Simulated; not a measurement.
# Lattice dynamics of Hf2CF2 monolayer, part 2 of 3

Aim: the vibrations of Hf2CF2 monolayer, their spectra, and whether the structure is stable.

DFT PBEsol, scalar-relativistic, plane waves, PAW.

So far. Step 2 (Coarse relaxation): The program solves this slab on a cell height of its own, 33.2 Å, in place of the one typed.

## Step 4: Tight relaxation

Phonons need a cell at rest on their own settings, so the relaxation is repeated with tight tolerances on forces and stress, using the mesh and the filling of the phonon run that follows.

The input, input.yaml:

```yaml
crystal:
  lattice:
    - [3.2342404577, 0.0, 0.0]
    - [-1.6171202289, 2.8009343983, 0.0]
    - [0.0, 0.0, 33.2]
  atoms:
    - { symbol: C, position: [0.0, 0.0, 0.3012048193] }
    - { symbol: Hf, position: [0.3333333333, 0.6666666667, 0.3372707475] }
    - { symbol: Hf, position: [0.6666666667, 0.3333333333, 0.265138891] }
    - { symbol: F, position: [0.6666666667, 0.3333333333, 0.3773784275] }
    - { symbol: F, position: [0.3333333333, 0.6666666667, 0.2250312111] }
  periodic: [true, true, false]
kpoints:
  mp_grid: { grid: [12, 12, 1] }
hamiltonian:
  xc: pbesol
scf:
  occupations: { method: methfessel_paxton, width: 0.15 }
output:
  forces: true
  stress: true
  eigenvalues: true
  write_density: true
  write_potential: true
  elf: true
  volumetric_format: npy
relax:
  adjacent_minimum: "off"
  f_tol: 0.001
  max_steps: 60
  cell: { stress_2d_tol: 0.002 }
```

The run is started by

```bash
$ dft run input.yaml --threads 8 --pin off --max-ram 14336MiB --backend cpu --events-out ev --progress --plain --runs-dir out
```

Numbers of over 12 decimals in the logs are rounded to 6 here.

What it wrote:

```text
[...]
Crystal: 5 atoms, lattice volume = 300.755 Å³
Basis set: ecut = 420 eV, 6003 PW (Γ), exchange–correlation on 48×48×450 points (8 copies of the dense FFT grid, shifted against one another)
Bands: 42, of which v1, the nominal top of the filled ones, is band 35 counted from 1 (34 counted from 0)
Symmetry: 12 space group operations
[...]
k-points: 19 of 144
[...]
cell:  # Å, volume = 300.7274 Å³
    - [3.234090, 2.886608709096871e-11, 0]
    - [-1.617045, 2.800804, 0]
    - [0, 0, 33.2]
  atoms:
    - { symbol: C, position: [0, 0, 0.30120481928] }
    - { symbol: Hf, position: [0.333333, 0.666667, 0.337267] }
    - { symbol: Hf, position: [0.666667, 0.333333, 0.265142] }
    - { symbol: F, position: [0.666667, 0.333333, 0.377373] }
    - { symbol: F, position: [0.333333, 0.666667, 0.225037] }
[key lines of the parts left out:]
SCF converged after 9 iterations
Free energy (F): -33049.102035 eV
Fermi energy:    -3.658868 eV
P = ½ c Tr σ = -0.0013 N/m
```

Run time: 14 s. Hardware: 8 threads of Arm Neoverse V2, shared host; peak memory 1 GiB.

Little changed from the start: no atom moved by 0.005 Å and no cell edge by 0.1 %.

Electrostatic potential energy in the ac plane at fractional y = 0.333, with atoms of Hf and F within 0.2 Å of it. With pseudopotentials it is smooth inside the atoms' cores, unlike the true potential.

Ten even steps from '_' (-31 eV) to '@' (0 eV), each cell a mean:
```
@@@@@@@@@@@@@@@@@@@@@@@@@@@@@@@@@@
@@@@@@@@@@@@@@@@@@@@@@@@@@@@@@@@@@
@@@@@@@@@@@@@@@@@@@@@@@@@@@@@@@@@@
@@@@@@@@@@@@@@@@@@@@@@@@@@@@@@@@@@
@@@@@@@@@@@@@@@@@@@@@@@@@@@@@@@@@@
@@@@@@@@@@@@@@@@@@@@@@@@@@@@@@@@@@
@@@@@@@@@@@@@@@@@@@@@@@@@@@@@@@@@@
@@@@@@@@@@@@@@@@@@@@@@@@@@@@@@@@@@
@@@@@@@@@@@@@@@@@@@@@@@@@@@@@@@@@@
@@@@@@@@@@@@@@@@@@@@@@@@@@@@@@@@@@
@@@@@@@@@@@@@@@@@@@@@@@@@@@@@@@@@@
@@@@@@@@@@@@@@@@@@@@@@@@@@@@@@@@@@
@@@@@@@@@@@@@@@@@@@@@@@@@@@@@@@@@@
@@@@@@@@@@@@@@@@@@@@@@@@@@@@@@@@@@
@@@@@@@@@@@@@@@@##====----==++%%@@
**++====++++**####**++++++++**####
####******########################
**##%%%%%%##++::________________--
%%%%%%@@%%%%%%####**++++++++**##%%
@@@@@@@@@@@@@@@@@@@@@@@@@@@@@@@@@@
@@@@@@@@@@@@@@@@@@@@@@@@@@@@@@@@@@
@@@@@@@@@@@@@@@@@@@@@@@@@@@@@@@@@@
@@@@@@@@@@@@@@@@@@@@@@@@@@@@@@@@@@
@@@@@@@@@@@@@@@@@@@@@@@@@@@@@@@@@@
```
Columns run along a (3.2 Å; values clipped at the 3rd and 97th percentile), rows up along c (33.2 Å). Atoms in or near the plane, at fractional coordinates: Hf at (0.67, 0.27), F at (0.67, 0.38).

ELF in the ac plane at fractional y = 0.333, with atoms of Hf and F within 0.2 Å of it. It is the smooth field of the valence electrons, not physical close to the nuclei.

Values, 24 rows by 14 columns, each cell a mean:
```
0.00 0.00 0.00 0.00 0.00 0.00 0.00 0.00 0.00 0.00 0.00 0.00 0.00 0.00
0.00 0.00 0.00 0.00 0.00 0.00 0.00 0.00 0.00 0.00 0.00 0.00 0.00 0.00
0.00 0.00 0.00 0.00 0.00 0.00 0.00 0.00 0.00 0.00 0.00 0.00 0.00 0.00
0.00 0.00 0.00 0.00 0.00 0.00 0.00 0.00 0.00 0.00 0.00 0.00 0.00 0.00
0.00 0.00 0.00 0.00 0.00 0.00 0.00 0.00 0.00 0.00 0.00 0.00 0.00 0.00
0.00 0.00 0.00 0.00 0.00 0.00 0.00 0.00 0.00 0.00 0.00 0.00 0.00 0.00
0.00 0.00 0.00 0.00 0.00 0.00 0.00 0.00 0.00 0.00 0.00 0.00 0.00 0.00
0.00 0.00 0.00 0.00 0.00 0.00 0.00 0.00 0.00 0.00 0.00 0.00 0.00 0.00
0.00 0.00 0.00 0.00 0.00 0.00 0.00 0.00 0.00 0.00 0.00 0.00 0.00 0.00
0.00 0.00 0.00 0.00 0.00 0.00 0.00 0.00 0.00 0.00 0.00 0.00 0.00 0.00
0.00 0.00 0.00 0.00 0.00 0.00 0.00 0.00 0.00 0.00 0.00 0.00 0.00 0.00
0.00 0.00 0.00 0.00 0.00 0.00 0.00 0.00 0.00 0.00 0.00 0.00 0.00 0.00
0.00 0.00 0.00 0.00 0.00 0.00 0.00 0.00 0.00 0.00 0.00 0.00 0.00 0.00
0.01 0.00 0.00 0.00 0.00 0.02 0.04 0.06 0.08 0.09 0.09 0.07 0.05 0.03
0.20 0.05 0.02 0.02 0.11 0.35 0.57 0.68 0.70 0.66 0.68 0.70 0.64 0.48
0.14 0.18 0.21 0.20 0.16 0.17 0.26 0.38 0.44 0.45 0.45 0.42 0.32 0.20
0.40 0.45 0.47 0.46 0.43 0.35 0.29 0.26 0.26 0.27 0.27 0.27 0.28 0.32
0.19 0.25 0.33 0.30 0.20 0.24 0.47 0.69 0.79 0.80 0.79 0.75 0.60 0.34
0.25 0.36 0.42 0.40 0.31 0.19 0.12 0.15 0.19 0.22 0.21 0.17 0.12 0.13
0.07 0.10 0.11 0.11 0.08 0.05 0.02 0.01 0.00 0.00 0.00 0.00 0.01 0.03
0.00 0.00 0.00 0.00 0.00 0.00 0.00 0.00 0.00 0.00 0.00 0.00 0.00 0.00
0.00 0.00 0.00 0.00 0.00 0.00 0.00 0.00 0.00 0.00 0.00 0.00 0.00 0.00
0.00 0.00 0.00 0.00 0.00 0.00 0.00 0.00 0.00 0.00 0.00 0.00 0.00 0.00
0.00 0.00 0.00 0.00 0.00 0.00 0.00 0.00 0.00 0.00 0.00 0.00 0.00 0.00
```
Columns run along a (3.2 Å), rows up along c (33.2 Å). Atoms in or near the plane, at fractional coordinates: Hf at (0.67, 0.27), F at (0.67, 0.38).

Valence density in the ac plane at fractional y = 0.333, with atoms of Hf and F within 0.2 Å of it. It is the smooth field of the valence electrons, not physical close to the nuclei.

Ten steps, logarithmic in the rise over the least value, from '_' (0 e/Å³) to '@' (20 e/Å³), each cell a mean:
```
__________________________________
__________________________________
__________________________________
__________________________________
__________________________________
__________________________________
__________________________________
__________________________________
__________________________________
__________________________________
__________________________________
__________________________________
__________________________________
__________________________________
____________....--++**####**==::..
::::::--::::::::::--==++++==--::..
::::----::::::::::::::::::::::::::
::........::::==**%%@@@@@@@@##++--
..................::--------::....
__________________________________
__________________________________
__________________________________
__________________________________
__________________________________
```
Columns run along a (3.2 Å), rows up along c (33.2 Å). Atoms in or near the plane, at fractional coordinates: Hf at (0.67, 0.27), F at (0.67, 0.38).

The largest force component left is 0.23 meV/Å, within the tolerances set.

## Step 5: Zone-centre response

The zone centre comes first: it holds the modes that light can see, as far as symmetry allows. No field response is asked, since the mesh shows no gap.

The input, input.yaml:

```yaml
crystal:
  lattice:
    - [3.2340904496, 0.0, 0.0]
    - [-1.6170452248, 2.8008044875, 0.0]
    - [0.0, 0.0, 33.2]
  atoms:
    - { symbol: C, position: [0.0, 0.0, 0.3012048193] }
    - { symbol: Hf, position: [0.3333333333, 0.6666666667, 0.3372672532] }
    - { symbol: Hf, position: [0.6666666667, 0.3333333333, 0.2651423854] }
    - { symbol: F, position: [0.6666666667, 0.3333333333, 0.3773728541] }
    - { symbol: F, position: [0.3333333333, 0.6666666667, 0.2250367845] }
  periodic: [true, true, false]
kpoints:
  mp_grid: { grid: [12, 12, 1] }
hamiltonian:
  xc: pbesol
scf:
  occupations: { method: methfessel_paxton, width: 0.15 }
output:
  eigenvalues: true
phonons:
  method: dfpt
```

What it wrote:

```text
Warning: crystal.symmetry: narrowed to the stabiliser of the run's FFT grids — unitary ops 12 → 6. A phonons.method: dfpt run fills in the rows of the dynamical matrix that it does not solve by its symmetry operations, which is exact only for operations that map its FFT grids onto themselves: filled in by any other, the frequencies could depend on the order in which like atoms are typed, or, by more than the grids' own error, on where the crystal sits among the grids' points. Excluded: 6 operations. The run can therefore solve more perturbations, solve them on more k-points, or both, and cost more. [rest of the remark cut]
[...]
Crystal: 5 atoms, lattice volume = 300.727 Å³
Basis set: ecut = 420 eV, 6003 PW (Γ), exchange–correlation on 48×48×450 points (8 copies of the dense FFT grid, shifted against one another)
Bands: 42, of which v1, the nominal top of the filled ones, is band 35 counted from 1 (34 counted from 0)
Symmetry: 12 space group operations
k-points: 43 of 144 (irreducible under 2 space group operations, time reversal used)
[...]
SCF iter   1: F=—  HF=-33049.103644 eV  |F-HF|=—  |Δ(HF+E_count)|=         —  Δρ=3.71e-3  dr2=2.93e-2  ethr=1.77e-3  ⟨swp⟩=10.1  Hψ=10093  notcnv=0
[...]
SCF iter  10: F=-33049.102035 eV  HF=-33049.102035 eV  |F-HF|=4.37e-10  |Δ(HF+E_count)|=   1.47e-9  S|Δr|=    0.00e0  Δρ=4.15e-8  dr2=4.35e-12  ethr=1.00e-12  ⟨swp⟩=22.7  Hψ=17733  notcnv=0
SCF 1 converged in 10 iterations: F = -33049.102035 eV  dr2 = 4.35e-12
[...]
DFPT response loops at Γ: preconditioner auto → none (partly filled bands, converged f_vac=0.782); β = 0.50; Broyden in place of MSR1
SCF converged after 10 iterations
[...]
Free energy (F): -33049.102035 eV
[...]
Internal energy: -33049.099483 eV  (E = F + TS)
E sigma→0 (E₀):  -33049.101397 eV
Entropy (-TS):   -0.002553 eV (-0.511 meV/atom)
Fermi energy:    -3.658870 eV
[...]
--- Band table (eV; the first three rows and the last of 43) ---
  k-point 0: bands = [... 31 lower, -8.5458, -7.0084, -7.0084, -3.3752, -3.3752, -3.0493, -2.1591, -1.9996 (-1.9996°), ... 3 higher]
  k-point 1: bands = [... 31 lower, -8.4673, -7.2610, -7.0293, -3.7057, -3.2043, -2.9919, -1.9360, -1.8746, ... 3 higher]
  k-point 2: bands = [... 31 lower, -8.2888, -7.7788, -7.0664, -4.3497, -2.8132, -2.7144, -1.7666, -1.5726, ... 3 higher]
  k-point 42: bands = [... 31 lower, -8.5938, -8.0317, -7.5224, -3.6492, -3.6318, -0.5974, -0.5909, -0.4865, ... 3 higher]
  ° read free of the cell's end (the report's vacuum.weakly_bound_levels)
--- Phonons (Γ-DFPT): 10 representative perturbations + reference, on 43 of 144 k-points (Σ response iterations 53) ---
  ASR residual: 8.222e-5 → 0.000e0 eV/Å²; symmetrization residual: 5.281e-6 eV/Å²
  The last average, over the group as it would stand without the narrowing to the FFT grids, took up to 1.166e-6 eV/Å² of the zone centre's force constants
  ASR residual per site (eV/Å²): 8.22e-5 1.91e-5 1.81e-5 3.70e-5 4.31e-5
  Γ frequencies (cm⁻¹): 0.00 0.00 0.00 133.20 133.20 187.51 207.56 207.56 223.81 223.81 394.08 395.64 615.76 684.36 684.36
  non-analytic LO–TO correction: not included (Born effective charges unavailable; polar crystals: no LO–TO splitting at Γ)
```

Elapsed: 2 min, on 8 threads; peak memory 2.2 GiB.

This step gave:

| Property | Result |
| --- | --- |
| sum-rule residual before enforcement | 8.22e-5 eV/Å² |
| point group | -3m |
| highest optical mode at the zone centre (no LO-TO term) | 684.4 cm⁻¹ |
| lowest optical zone-centre mode | 133.2 cm⁻¹ |

Patterns of degenerate modes are one choice out of their space. The modes at Γ (shares of kinetic energy by element, %):

| mode | frequency (cm⁻¹) | symmetry | C % | Hf % | F % |
| --- | --- | --- | --- | --- | --- |
| 1 | 0.0 | acoustic | 3 | 88 | 9 |
| 2 | 0.0 | acoustic | 3 | 88 | 9 |
| 3 | 0.0 | acoustic | 3 | 88 | 9 |
| 4 | 133.2 | Eg | 0 | 96 | 4 |
| 5 | 133.2 | Eg | 0 | 96 | 4 |
| 6 | 187.5 | A1g | 0 | 87 | 13 |
| 7 | 207.6 | Eg | 0 | 4 | 96 |
| 8 | 207.6 | Eg | 0 | 4 | 96 |
| 9 | 223.8 | Eu | 0 | 9 | 91 |
| 10 | 223.8 | Eu | 0 | 9 | 91 |
| 11 | 394.1 | A1g | 0 | 13 | 87 |
| 12 | 395.6 | A2u | 1 | 9 | 90 |
| 13 | 615.8 | A2u | 96 | 4 | 0 |
| 14 | 684.4 | Eu | 97 | 3 | 0 |
| 15 | 684.4 | Eu | 97 | 3 | 0 |

Displacements in mode 5 (133.2 cm⁻¹), the largest set to 1:
```
C1   0.00  0.00  0.00
Hf2  0.00 -1.00  0.00
Hf3  0.00  1.00  0.00
F4   0.00 -0.64  0.00
F5   0.00  0.64  0.00
```

Displacements in mode 6 (187.5 cm⁻¹), the largest set to 1:
```
C1   0.00  0.00  0.00
Hf2  0.00  0.00 -0.85
Hf3  0.00  0.00  0.85
F4   0.00  0.00 -1.00
F5   0.00  0.00  1.00
```

Before it was imposed, the acoustic sum rule was missed by 8.2e-5 eV/Å². Small misses are needed for a sound result but don't prove that mesh and cutoff are converged. The lowest optical mode is real, 133 cm⁻¹.

(Part 2 of 3 ends here.)

[Logs are printed without paths, hosts, clocks, repeated set-up lines and the standing remarks that a program may print on its own settings, such as how far it seeks lower states.]

[Hosts, paths, dates, database ids (printed as entryN), source tags and the programs' standing remarks are cut or masked in the printed files.]
